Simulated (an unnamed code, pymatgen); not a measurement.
**What does MoS look like in a diffractometer?**

Space group Cmcm (no. 63), a = 3.6211 Å, b = 11.0893 Å, c = 3.0836 Å.

| site | atom | x | y | z |
| --- | --- | --- | --- | --- |
| 4c | Mo | 1/2 | 0.4016 | 1/4 |
| 4c | S | 1/2 | 0.1642 | 1/4 |

A made-up structure: cell and coordinates come from a PBE relaxation of a made-up starting structure.

Predict the lines for Cu Kα (mean) X-rays, λ = 1.54184 Å, 5° to 65° (all lines), with isotropic B of 0.27 Å² (Mo) and 0.33 Å² (S).

```csv
2θ (°),d (Å),I,hkl
15.984,5.5447,8.0,020
25.883,3.4422,84.8,110
32.291,2.7723,55.3,040
33.245,2.6949,45.2,021
34.678,2.5867,0.3,130
39.224,2.2968,100.0,111
43.917,2.0616,38.0,041
45.785,1.9818,80.2,131
48.110,1.8913,46.7,150
49.305,1.8482,4.6,060
50.401,1.8106,27.2,200
53.220,1.7211,0.8,220
57.132,1.6122,2.3,151
58.195,1.5853,5.1,061
60.001,1.5418,15.5,002
61.135,1.5159,15.5,240
61.723,1.5029,14.6,221
62.527,1.4855,0.5,022
64.168,1.4514,4.6,170
```

The strongest lines are 111 at 39.22°, 110 at 25.88° and 131 at 45.78°. These are simulated lines (pymatgen; kinematic powder X-ray diffraction, neutral independent atoms without anomalous dispersion, Lorentz-polarisation factor of an unpolarised beam without monochromator).

Intensity goes as |F|² × multiplicity × Lorentz-polarisation factor, with F = Σ f exp(−B s²) × Σ exp 2πi(hx + ky + lz) over the elements, s = sin θ/λ (f in electrons):

| hkl | s (Å⁻¹) | Mo: f·T × phase sum | S: f·T × phase sum | abs F | m | LP | I |
| --- | --- | --- | --- | --- | --- | --- | --- |
| 111 | 0.218 | 31.86 × (2.32) | 10.50 × (3.43) | 109.9 | 8 | 15.1 | 100.0 |
| 130 | 0.193 | 33.23 × (-1.12) | 11.16 × (4.00) | 7.4 | 4 | 19.8 | 0.3 |
| 150 | 0.264 | 29.37 × (-3.99) | 9.43 × (-1.72) | 133.5 | 4 | 9.5 | 46.7 |

For 111, |F| is 65 % of what all atoms in phase would give; for 130 it is 4 %.

Give the powder pattern for neutrons of λ = 2.41 Å, 2θ from 5° to 90° (lines of intensity 0.1 or more; no thermal factor).

```csv
2θ (°),d (Å),I,hkl
25.104,5.5447,2.4,020
40.982,3.4422,40.9,110
51.526,2.7723,40.2,040
53.121,2.6949,24.0,021
55.529,2.5867,1.4,130
63.288,2.2968,100.0,111
71.533,2.0616,45.0,041
74.895,1.9818,86.2,131
79.155,1.8913,58.7,150
81.382,1.8482,3.6,060
83.448,1.8106,40.4,200
88.874,1.7211,0.6,220
```

The strongest lines are 111 at 63.29°, 131 at 74.89° and 150 at 79.16°. Calculated with pymatgen: kinematic powder neutron diffraction, constant wavelength, bound coherent scattering lengths of natural elements, Lorentz factor 1/(sin² θ cos θ), nuclear scattering alone.

Intensity goes as |F|² × multiplicity × Lorentz factor, with F = Σ b exp(−B s²) × Σ exp 2πi(hx + ky + lz) over the elements, s = sin θ/λ (b in fm):

| hkl | s (Å⁻¹) | Mo: b·T × phase sum | S: b·T × phase sum | abs F | m | L | I |
| --- | --- | --- | --- | --- | --- | --- | --- |
| 111 | 0.218 | 6.71 × (2.32) | 2.85 × (3.43) | 25.3 | 8 | 4.3 | 100.0 |
| 041 | 0.243 | 6.71 × (2.48) | 2.85 × (3.33) | 26.2 | 4 | 3.6 | 45.1 |
| 060 | 0.271 | 6.71 × (-3.38) | 2.85 × (3.98) | 11.3 | 2 | 3.1 | 3.6 |

For 111, |F| is 66 % of what all atoms in phase would give; for 060 it is 30 %.

Scattering powers: Mo Z = 42, b = 6.715 fm and S Z = 16, b = 2.847 fm.

What the underlying runs cost (MoS), all on 4 threads of Arm Neoverse V1, shared host:

| program | run | level | atoms | k-mesh | cutoff | wall time |
| --- | --- | --- | --- | --- | --- | --- |
| pymatgen | X-ray powder pattern | – | – | – | – | 1.6 s |
| pymatgen | neutron powder pattern | – | – | – | – | 1.6 s |
| unnamed code | cell relaxation | PBE | 4 | 7×7×7 | 420 eV | 23 s |

[Logs are printed without paths, hosts, clocks, repeated set-up lines and the standing remarks that a program may print on its own settings, such as how far it seeks lower states.]

[A formula made up here can match a known compound.]
